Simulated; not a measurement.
# Simulated STM of Pt(110)-(3x1)-Fe surface alloy, part 2 of 3

What would an STM show on Pt(110)-(3x1)-Fe surface alloy at several biases?

Plane-wave DFT, PBE, built-in PAW (the session's first sound run).

So far, work function, upper face (eV): step 2 (relaxing the slab) 4.90.

### 3. Images and spectra

This step: plane-wave DFT, PBE, built-in PAW; Tersoff-Hamann images.

In the Tersoff-Hamann model the current follows the density of the states between the Fermi level and the bias, at the tip's place. That density is a faint tail, so the mesh is dense, empty bands are added and converged tightly, and narrow windows give the spectrum.

The input, input.yaml:

```yaml
crystal:
  lattice:
    - [3.92, 0.0, 0.0]
    - [0.0, 8.3155757468, 0.0]
    - [0.0, 0.0, 22.8437171645]
  atoms:
    - { symbol: Pt, position: [0.0, 1.7e-09, 0.3720935581] }
    - { symbol: Pt, position: [0.0, 0.3333333317, 0.3720935581] }
    - { symbol: Pt, position: [0.0, 0.6666666667, 0.3720935581] }
    - { symbol: Pt, position: [0.5, 0.1666666667, 0.4327636006] }
    - { symbol: Pt, position: [0.5, 0.5000000017, 0.4327636006] }
    - { symbol: Pt, position: [0.5, 0.8333333317, 0.4327636006] }
    - { symbol: Pt, position: [0.0, 0.0001204993, 0.4945594779] }
    - { symbol: Pt, position: [0.0, 0.333212834, 0.4945594779] }
    - { symbol: Pt, position: [0.0, 0.6666666667, 0.4969151764] }
    - { symbol: Pt, position: [0.5, 0.1666666667, 0.5614959409] }
    - { symbol: Pt, position: [0.5, 0.505018743, 0.565135813] }
    - { symbol: Pt, position: [0.5, 0.8283145903, 0.565135813] }
    - { symbol: Pt, position: [0.0, -0.0037237468, 0.6143618241] }
    - { symbol: Pt, position: [0.0, 0.3370570801, 0.6143618241] }
    - { symbol: Fe, position: [0.0, 0.6666666667, 0.6092388274], spin: 3.0 }
magnetization:
  spin_polarized: true
kpoints:
  mp_grid: { grid: [16, 8, 1] }
hamiltonian:
  xc: pbe
scf:
  occupations: { method: fermi_dirac, width: 0.05 }
  convergence: { dr2_threshold: 1.0e-09 }
  n_extra_bands: 30
efield:
  axis: 3
  dipole_correction: true
  ramp_position: 0.97
  ramp_width: 0.06
output:
  band_densities:
    - { e_range: [-0.3, 0] }
    - { e_range: [-1.0, 0] }
    - { e_range: [-2.0, 0] }
    - { e_range: [0, 0.3] }
    - { e_range: [0, 1.0] }
    - { e_range: [0, 2.0] }
    - { e_range: [-2.0, -1.8] }
    - { e_range: [-1.8, -1.6] }
    - { e_range: [-1.6, -1.4] }
    - { e_range: [-1.4, -1.2] }
    - { e_range: [-1.2, -1.0] }
    - { e_range: [-1.0, -0.8] }
    - { e_range: [-0.8, -0.6] }
    - { e_range: [-0.6, -0.4] }
    - { e_range: [-0.4, -0.2] }
    - { e_range: [-0.2, 0.0] }
    - { e_range: [0.0, 0.2] }
    - { e_range: [0.2, 0.4] }
    - { e_range: [0.4, 0.6] }
    - { e_range: [0.6, 0.8] }
    - { e_range: [0.8, 1.0] }
    - { e_range: [1.0, 1.2] }
    - { e_range: [1.2, 1.4] }
    - { e_range: [1.4, 1.6] }
    - { e_range: [1.6, 1.8] }
    - { e_range: [1.8, 2.0] }
  band_residual_tolerance: 0.0001
  dos: { projected: true, e_range: [-5, 4] }
  write_potential: true
  write_density: true
  volumetric_format: npy
```

Started as:

```bash
> dft run input.yaml --threads 4 --pin off --max-ram 12288MiB --backend cpu --events-out ev --progress --plain --runs-dir out
```

Numbers of over 12 decimals in the logs are rounded to 6 here.

The program printed:

```text
[...]
Crystal: 15 atoms, lattice volume = 744.638 Å³
Basis set: ecut = 420 eV, 14575 PW (Γ)
Bands: 164, of which v1, the nominal top of the filled ones, is band 134 counted from 1 (133 counted from 0)
Symmetry: 4 space group operations
k-points: 45 of 128
[...]
Starting moments: Σ|m| = 3 μB on 1 of 15 sites
[...]
SCF iter   1: F=—  HF=-179800.308191 eV  |F-HF|=—  |Δ(HF+E_count)|=         —  Δρ=2.77e-2 (↑2.63e-2 ↓2.77e-2)  dr2=2.32e1  dr2_m=5.65e-1  M=4.047 μB ∫|m|=4.247 μB  β_m=0.86  ethr=3.10e-3  p=0.000 e·Å  D=2.22e-6 V/Å  ΔV_dip=-0.00 eV  dr2_dipole=8.08e-2  V_vac-E_F(+/−)=4.80/4.80 eV  ⟨swp⟩=7.8  Hψ=61057  notcnv=0  defer=444
[...]
SCF iter  22: F=-179795.890710 eV  HF=-179795.890710 eV  |F-HF|=1.46e-9  |Δ(HF+E_count)|=  2.04e-10  Δρ=1.17e-7 (↑1.12e-7 ↓1.17e-7)  dr2=3.50e-10  dr2_m=5.28e-11  M=5.859 μB ∫|m|=6.101 μB  ethr=1.00e-12  p=0.076 e·Å  D=1.84e-2 V/Å  ΔV_dip=-0.42 eV  dr2_dipole=2.67e-11  V_vac-E_F(+/−)=4.89/5.31 eV  ⟨swp⟩=17.9  Hψ=64168  notcnv=0
SCF 1 converged in 22 iterations: F = -179795.890710 eV  dr2 = 3.50e-10
[...]
SCF converged after 22 iterations
Magnetization: 5.8589 μB (136.9295 up, 131.0705 down)
Absolute magnetization: 6.1024 μB (∫|ρ↑−ρ↓|, with the PAW one-centre terms)
[...]
Per-site moments (μB) at R_I (Å): [(0.132592, 1.143392), (0.132592, 1.143392), (0.102745, 1.143392), (0.044012, 1.143392), (0.086601, 1.143392), (0.086601, 1.143392), (0.154936, 1.128979), (0.154936, 1.128979), (0.250615, 1.058430), (0.115438, 1.115095), (0.261645, 1.064815), (0.261645, 1.064815), (0.239155, 1.095797), (0.239155, 1.095797), (3.334026, 1.058430)]
Free energy (F): -179795.890710 eV
[...]
Internal energy: -179795.687321 eV  (E = F + TS)
E sigma→0 (E₀):  -179795.789015 eV
Entropy (-TS):   -0.203389 eV (-13.559 meV/atom)
Fermi energy:    3.319149 eV
Dipole field:    D = 0.018355 V/Å  (p = 0.075533 e·Å, saw-weighted, corrected)
Work function:   Φ+ = 4.8892 eV   Φ− = 5.3085 eV
[...]
--- Band table (eV; the first three rows and the last of 90) ---
  k-point 0 ↑: bands = [... 130 lower, 2.9525, 3.0109, 3.0136, 3.0631, 3.0683, 3.0974, 3.1600, 3.4645, ... 26 higher]
  k-point 1 ↑: bands = [... 130 lower, 2.8916, 2.9870, 3.0442, 3.1159, 3.1662, 3.2854, 3.3850, 3.4510, ... 26 higher]
  k-point 2 ↑: bands = [... 130 lower, 2.8814, 2.9432, 3.1452, 3.1860, 3.1952, 3.3334, 3.3837, 3.4208, ... 26 higher]
  k-point 44 ↓: bands = [... 130 lower, 3.4296, 3.4841, 3.5088, 3.5261, 3.7644, 3.7793, 3.8930, 3.9935, ... 26 higher]
--- Band densities, each state counted as filled ---
  window                                       electrons  max residual (eV)  cut levels
  e_range: [-0.3, 0]                 4.031250 + 3.484375             3.5e-6           0
  e_range: [-1, 0]                 13.492188 + 11.851562             3.5e-6           0
  e_range: [-2, 0]                 25.945312 + 24.421875             3.5e-6           0
  e_range: [0, 0.3]                  2.867188 + 3.710938             9.2e-6           0
  e_range: [0, 1]                    4.718750 + 9.757812             4.6e-5           0
  e_range: [0, 2]                   7.296875 + 12.414062             4.6e-5           0
  e_range: [-2, -1.8]                2.453125 + 2.148438             2.0e-6           0
  e_range: [-1.8, -1.6]              2.507812 + 2.578125             1.9e-6           0
  e_range: [-1.6, -1.4]              2.750000 + 2.679688             1.8e-6           0
  e_range: [-1.4, -1.2]              2.367188 + 2.625000             2.2e-6           0
  e_range: [-1.2, -1]                2.375000 + 2.539062             2.2e-6           0
  e_range: [-1, -0.8]                2.046875 + 2.078125             2.2e-6           0
  e_range: [-0.8, -0.6]              2.898438 + 2.375000             2.2e-6           0
  e_range: [-0.6, -0.4]              3.031250 + 2.609375             2.2e-6           0
  e_range: [-0.4, -0.2]              2.929688 + 2.289062             2.3e-6           0
  e_range: [-0.2, 0]                 2.585938 + 2.500000             3.5e-6           0
  e_range: [0, 0.2]                  2.382812 + 2.570312             5.7e-6           0
  e_range: [0.2, 0.4]                0.867188 + 1.976562             9.2e-6           0
  e_range: [0.4, 0.6]                0.601562 + 1.898438             4.4e-5           0
  e_range: [0.6, 0.8]                0.382812 + 2.015625             4.6e-5           0
  e_range: [0.8, 1]                  0.484375 + 1.296875             3.9e-5           0
  e_range: [1, 1.2]                  0.507812 + 0.687500             2.7e-5           0
  e_range: [1.2, 1.4]                0.351562 + 0.375000             1.7e-5           0
  e_range: [1.4, 1.6]                0.492188 + 0.554688             1.8e-5           0
  e_range: [1.6, 1.8]                0.507812 + 0.539062             4.4e-5           0
  e_range: [1.8, 2]                  0.718750 + 0.500000             1.5e-5           0
```

Wall time 18 min (4 threads of Arm Neoverse V1, shared host); peak memory 10 GiB.

This step gave:

- energy at zero smearing: -179795.7890 eV
- total moment: 5.859 μB
- work function, upper face: 4.889 eV
- work function, lower face: 5.308 eV
- dipole along the normal: 0.07553 e·Å
- decay constant at -0.3 V: 1.183 Å⁻¹
- decay constant at -1 V: 1.225 Å⁻¹
- decay constant at -2 V: 1.266 Å⁻¹
- decay constant at +0.3 V: 1.145 Å⁻¹
- decay constant at +1 V: 1.141 Å⁻¹
- decay constant at +2 V: 0.9973 Å⁻¹
- step between the vacuum levels: -0.4193 eV

Tip height over the top atom over a1 and a2. Constant current at the density 1.170e-04 e/Å^3, sample bias +1 V.

Ten even steps from '_' (3.30 Å) to '@' (3.65 Å), each cell a mean:
```
@@@@@@@@%%%%##**++++==----::::----==++++**##%%%%@@@@@@
@@@@@@%%%%##****++==----::::::::----==++****##%%%%@@@@
%%%%%%####****++==--::::........::::--==++****####%%%%
######****++++==--::....________....::--==++++****####
********++++==----::..____________..::----==++++******
********++++==--::::..____________..::::--==++++******
********++++==--::::..____________..::::--==++++******
********++++==--::::..____________..::::--==++++******
********++++==--::::..____________..::::--==++++******
********++++==----::..____________..::----==++++******
######****++++==--::::..________..::::--==++++****####
%%%%%%####****++==--::::........::::--==++****####%%%%
@@@@@@%%%%####**++==----::::::::----==++**####%%%%@@@@
@@@@@@@@%%%%##**++++==----::::----==++++**##%%%%@@@@@@
@@@@@@@@%%%%##****++==----::::----==++****##%%%%@@@@@@
@@@@@@%%%%####**++==----::::::::----==++**####%%%%@@@@
%%%%%%%%####**++====--::::....::::--====++**####%%%%%%
%%%%######**++++==--::::........::::--==++++**######%%
%%%%######**++++==--::::........::::--==++++**######%%
%%%%%%%%####**++====--::::....::::--====++**####%%%%%%
@@@@@@%%%%####**++====--::::::::--====++**####%%%%@@@@
@@@@@@@@%%%%##****++==----::::----==++****##%%%%@@@@@@
```
Columns: a1 from 0 to 0.963; rows upwards: a2 from 0 to 0.967.

Tip height over the top atom over a1 and a2. Constant current at the density 1.004e-04 e/Å^3, sample bias +1 V, tip polarisation 0.4 along the up spin.

Values in Å, 12 rows by 16 columns, each cell a mean:
```
3.65 3.64 3.62 3.58 3.54 3.49 3.45 3.42 3.41 3.43 3.47 3.51 3.56 3.60 3.62 3.64
3.59 3.58 3.55 3.52 3.48 3.43 3.39 3.36 3.35 3.37 3.40 3.45 3.49 3.54 3.56 3.58
3.52 3.51 3.49 3.46 3.41 3.37 3.32 3.30 3.29 3.30 3.34 3.39 3.43 3.47 3.50 3.52
3.50 3.49 3.47 3.44 3.40 3.35 3.31 3.28 3.27 3.29 3.32 3.37 3.41 3.45 3.48 3.50
3.51 3.50 3.48 3.44 3.40 3.35 3.31 3.28 3.27 3.29 3.33 3.37 3.42 3.46 3.49 3.50
3.54 3.53 3.51 3.48 3.43 3.39 3.34 3.31 3.31 3.32 3.36 3.41 3.45 3.49 3.52 3.54
3.61 3.60 3.58 3.55 3.50 3.46 3.41 3.39 3.38 3.39 3.43 3.48 3.52 3.56 3.59 3.61
3.66 3.65 3.63 3.59 3.55 3.51 3.46 3.43 3.42 3.44 3.48 3.52 3.57 3.61 3.64 3.65
3.64 3.63 3.61 3.58 3.54 3.49 3.45 3.42 3.41 3.43 3.47 3.51 3.55 3.59 3.62 3.64
3.60 3.59 3.57 3.54 3.50 3.45 3.41 3.39 3.38 3.39 3.43 3.47 3.51 3.55 3.58 3.60
3.62 3.61 3.59 3.55 3.51 3.47 3.43 3.40 3.39 3.41 3.44 3.48 3.53 3.57 3.60 3.61
3.65 3.65 3.62 3.59 3.55 3.50 3.46 3.43 3.42 3.44 3.48 3.52 3.57 3.61 3.63 3.65
```
Columns: a1 from 0 to 0.963; rows upwards: a2 from 0 to 0.967.

Tip height over the top atom over a1 and a2. Constant current at the density 3.073e-04 e/Å^3, sample bias +2 V, tip polarisation 0.4 along the up spin.

Values in Å, 12 rows by 16 columns, each cell a mean:
```
3.62 3.61 3.59 3.56 3.52 3.48 3.44 3.42 3.41 3.43 3.46 3.50 3.54 3.58 3.60 3.62
3.59 3.59 3.57 3.53 3.50 3.46 3.42 3.39 3.39 3.40 3.43 3.47 3.51 3.55 3.58 3.59
3.57 3.56 3.54 3.51 3.47 3.43 3.39 3.37 3.36 3.38 3.41 3.45 3.49 3.52 3.55 3.56
3.56 3.55 3.54 3.50 3.47 3.43 3.39 3.37 3.36 3.37 3.41 3.44 3.48 3.52 3.54 3.56
3.56 3.56 3.54 3.50 3.47 3.43 3.39 3.37 3.36 3.37 3.41 3.44 3.48 3.52 3.54 3.56
3.58 3.57 3.55 3.52 3.48 3.44 3.40 3.38 3.37 3.38 3.42 3.45 3.49 3.53 3.56 3.57
3.61 3.60 3.58 3.55 3.51 3.47 3.43 3.41 3.40 3.41 3.45 3.49 3.53 3.56 3.59 3.60
3.62 3.61 3.59 3.56 3.52 3.48 3.45 3.42 3.41 3.43 3.46 3.50 3.54 3.58 3.60 3.62
3.59 3.58 3.57 3.53 3.49 3.45 3.41 3.39 3.38 3.40 3.43 3.47 3.51 3.55 3.57 3.59
3.55 3.55 3.53 3.49 3.45 3.41 3.37 3.35 3.34 3.35 3.39 3.43 3.47 3.51 3.53 3.55
3.57 3.56 3.54 3.51 3.47 3.43 3.39 3.36 3.35 3.37 3.40 3.44 3.48 3.52 3.55 3.56
3.61 3.60 3.58 3.55 3.51 3.47 3.43 3.41 3.40 3.41 3.45 3.49 3.53 3.56 3.59 3.61
```
Columns: a1 from 0 to 0.963; rows upwards: a2 from 0 to 0.967.

Tip height over the top atom over a1 and a2. Constant current at the density 7.787e-05 e/Å^3, sample bias -1 V, tip polarisation 0.4 along the up spin.

Values in Å, 12 rows by 16 columns, each cell a mean:
```
3.68 3.67 3.65 3.61 3.56 3.51 3.46 3.42 3.41 3.43 3.48 3.53 3.58 3.63 3.66 3.68
3.61 3.60 3.58 3.54 3.49 3.44 3.39 3.35 3.34 3.36 3.41 3.46 3.51 3.56 3.59 3.61
3.51 3.50 3.47 3.43 3.38 3.33 3.28 3.24 3.23 3.25 3.30 3.35 3.40 3.45 3.48 3.50
3.45 3.44 3.42 3.38 3.33 3.27 3.22 3.18 3.17 3.19 3.24 3.29 3.35 3.40 3.43 3.45
3.47 3.46 3.43 3.39 3.34 3.29 3.23 3.20 3.19 3.21 3.26 3.31 3.36 3.41 3.44 3.46
3.55 3.54 3.51 3.47 3.42 3.37 3.32 3.28 3.27 3.29 3.34 3.39 3.44 3.49 3.52 3.54
3.65 3.64 3.62 3.58 3.53 3.48 3.42 3.39 3.38 3.40 3.44 3.50 3.55 3.59 3.63 3.64
3.69 3.68 3.66 3.62 3.57 3.52 3.46 3.43 3.42 3.44 3.49 3.54 3.59 3.64 3.67 3.69
3.66 3.65 3.63 3.59 3.54 3.48 3.42 3.38 3.37 3.40 3.45 3.50 3.56 3.60 3.64 3.65
3.61 3.60 3.57 3.53 3.48 3.42 3.36 3.32 3.31 3.33 3.38 3.44 3.50 3.55 3.58 3.60
3.62 3.61 3.59 3.55 3.50 3.44 3.38 3.34 3.33 3.35 3.41 3.46 3.52 3.57 3.60 3.62
3.68 3.67 3.65 3.61 3.56 3.50 3.45 3.41 3.40 3.42 3.47 3.53 3.58 3.63 3.66 3.68
```
Columns: a1 from 0 to 0.963; rows upwards: a2 from 0 to 0.967.

Density over a1 and a2. Constant height 3.5 Å over the top atom, sample bias -2 V, tip polarisation 0.4 along the up spin.

Ten even steps from '_' (0.58 × 1e-4 e/Å³) to '@' (1.81 × 1e-4 e/Å³), each cell a mean:
```
@@@@@@%%%%##**++++==----::::::::----==++++**##%%%%@@@@
%%%%%%%%##****++==----::::::::::::----==++****##%%%%%%
######****++++==----::::........::::----==++++****####
**++++++====----::::................::::----====++++++
========------::::....____________....::::------======
==--------::::......________________......::::--------
--------::::::....____________________....::::::------
--------::::::....____________________....::::::------
====------::::......________________......::::------==
========------::::....____________....::::------======
****++++++==----::::................::::----==++++++**
########**++++==----::::........::::----==++++**######
@@%%%%%%##****++==----::::::::::::----==++****##%%%%%%
@@@@@@%%%%##**++++==----::::::::----==++++**##%%%%@@@@
@@@@@@@@%%##**++++==----::::::::----==++++**##%%@@@@@@
@@@@%%%%####**++==----::::::::::::----==++**####%%%%@@
%%%%%%####**++====--::::::....::::::--====++**####%%%%
########**++++==----::::........::::----==++++**######
########**++++==----::::........::::----==++++**######
%%%%%%####**++====--::::::....::::::--====++**####%%%%
@@@@@@%%####**++====--::::::::::::--====++**####%%@@@@
@@@@@@@@%%##**++++==----::::::::----==++++**##%%@@@@@@
```
Columns: a1 from 0 to 0.963; rows upwards: a2 from 0 to 0.967.

Local density of states 4 A over the top atom against energy, zero at the Fermi level; values in e/(Å³ eV):

```csv
energy (eV),mean over the cell,over Fe (atom 15),over Pt (atom 13)
-1.90,4.0e-6,4.9e-6,4.4e-6
-1.70,8.0e-6,8.0e-6,1.1e-5
-1.50,1.1e-5,8.1e-6,1.5e-5
-1.30,9.5e-6,8.4e-6,1.3e-5
-1.10,1.0e-5,9.3e-6,1.6e-5
-0.90,8.9e-6,9.7e-6,1.3e-5
-0.70,9.1e-6,9.6e-6,1.2e-5
-0.50,1.3e-5,1.1e-5,1.5e-5
-0.30,2.4e-5,2.1e-5,3.7e-5
-0.10,4.5e-5,3.4e-5,7.4e-5
0.10,6.1e-5,4.1e-5,9.6e-5
0.30,4.1e-5,2.4e-5,6.2e-5
0.50,3.0e-5,4.2e-5,3.5e-5
0.70,2.6e-5,4.4e-5,2.8e-5
0.90,2.9e-5,4.4e-5,3.1e-5
1.10,2.2e-5,2.7e-5,2.7e-5
1.30,1.2e-5,8.5e-6,1.6e-5
1.50,5.4e-5,6.5e-5,6.1e-5
1.70,1.3e-4,1.4e-4,1.5e-4
1.90,1.7e-4,2.0e-4,1.9e-4
```

Table of spin polarisation of the vacuum states at 4 A by energy, zero at the Fermi level:

```csv
energy (eV),mean over the cell,over Fe (atom 15),over Pt (atom 13)
-1.90,0.194,0.421,0.125
-1.70,0.0506,0.0857,0.0483
-1.50,0.113,0.228,0.136
-1.30,0.138,0.335,0.140
-1.10,0.0897,0.404,0.0166
-0.90,-0.0521,0.238,-0.0138
-0.70,0.392,0.523,0.375
-0.50,0.153,0.257,0.147
-0.30,0.648,0.751,0.665
-0.10,0.434,0.602,0.335
0.10,-0.380,-0.383,-0.389
0.30,-0.437,-0.462,-0.443
0.50,-0.225,-0.479,-0.0964
0.70,-0.438,-0.719,-0.246
0.90,-0.291,-0.501,-0.156
1.10,-0.0857,-0.225,0.00102
1.30,0.374,0.668,0.329
1.50,0.570,0.577,0.540
1.70,0.0190,0.0490,0.0102
1.90,0.170,0.238,0.186
```

States from 0 to 0.3 eV. Planar mean of the window's density against height over the top atom:

```csv
height over the top atom (Å),planar mean of the window's density (e/Å³)
1.50,0.00378
1.75,0.00233
2.00,0.00140
2.25,8.3e-4
2.50,4.9e-4
2.75,2.8e-4
3.00,1.6e-4
3.25,9.4e-5
3.50,5.4e-5
3.75,3.0e-5
4.00,1.7e-5
4.25,9.6e-6
4.50,5.4e-6
4.75,3.0e-6
5.00,1.7e-6
5.25,9.4e-7
5.50,5.2e-7
5.75,2.9e-7
6.00,1.6e-7
6.25,9.0e-8
6.50,5.0e-8
6.75,2.8e-8
7.00,1.6e-8
```

Projected DOS per atom over height of the atomic layer and energy from the Fermi level. Layers: Pt3 Pt3 Pt3 Pt3 FePt2 from below.

Ten even steps from '0' (0.14 states/eV) to '9' (2.55 states/eV), each cell a mean:
```
00000
00000
00000
00000
00000
00000
00000
00014
11226
76634
96546
85356
85455
85557
83545
74555
75656
75657
55566
57476
36465
25453
```
Columns: height of the atomic layer (Å) from 8.5 to 14.0 (not evenly spaced); rows upwards: energy from the Fermi level (eV) from -4.97 to 3.92.

Site moment by atom:

```csv
atom,site moment (μB)
Pt1,0.13
Pt2,0.13
Pt3,0.10
Pt4,0.04
Pt5,0.09
Pt6,0.09
Pt7,0.15
Pt8,0.15
Pt9,0.25
Pt10,0.12
Pt11,0.26
Pt12,0.26
Pt13,0.24
Pt14,0.24
Fe15,3.33
```

(Part 2 of 3 ends here.)

[Logs are printed without paths, hosts, clocks, repeated set-up lines and the standing remarks that a program may print on its own settings, such as how far it seeks lower states.]

[Hosts, paths, dates, database ids (printed as entryN), source tags and the programs' standing remarks are cut or masked in the printed files.]
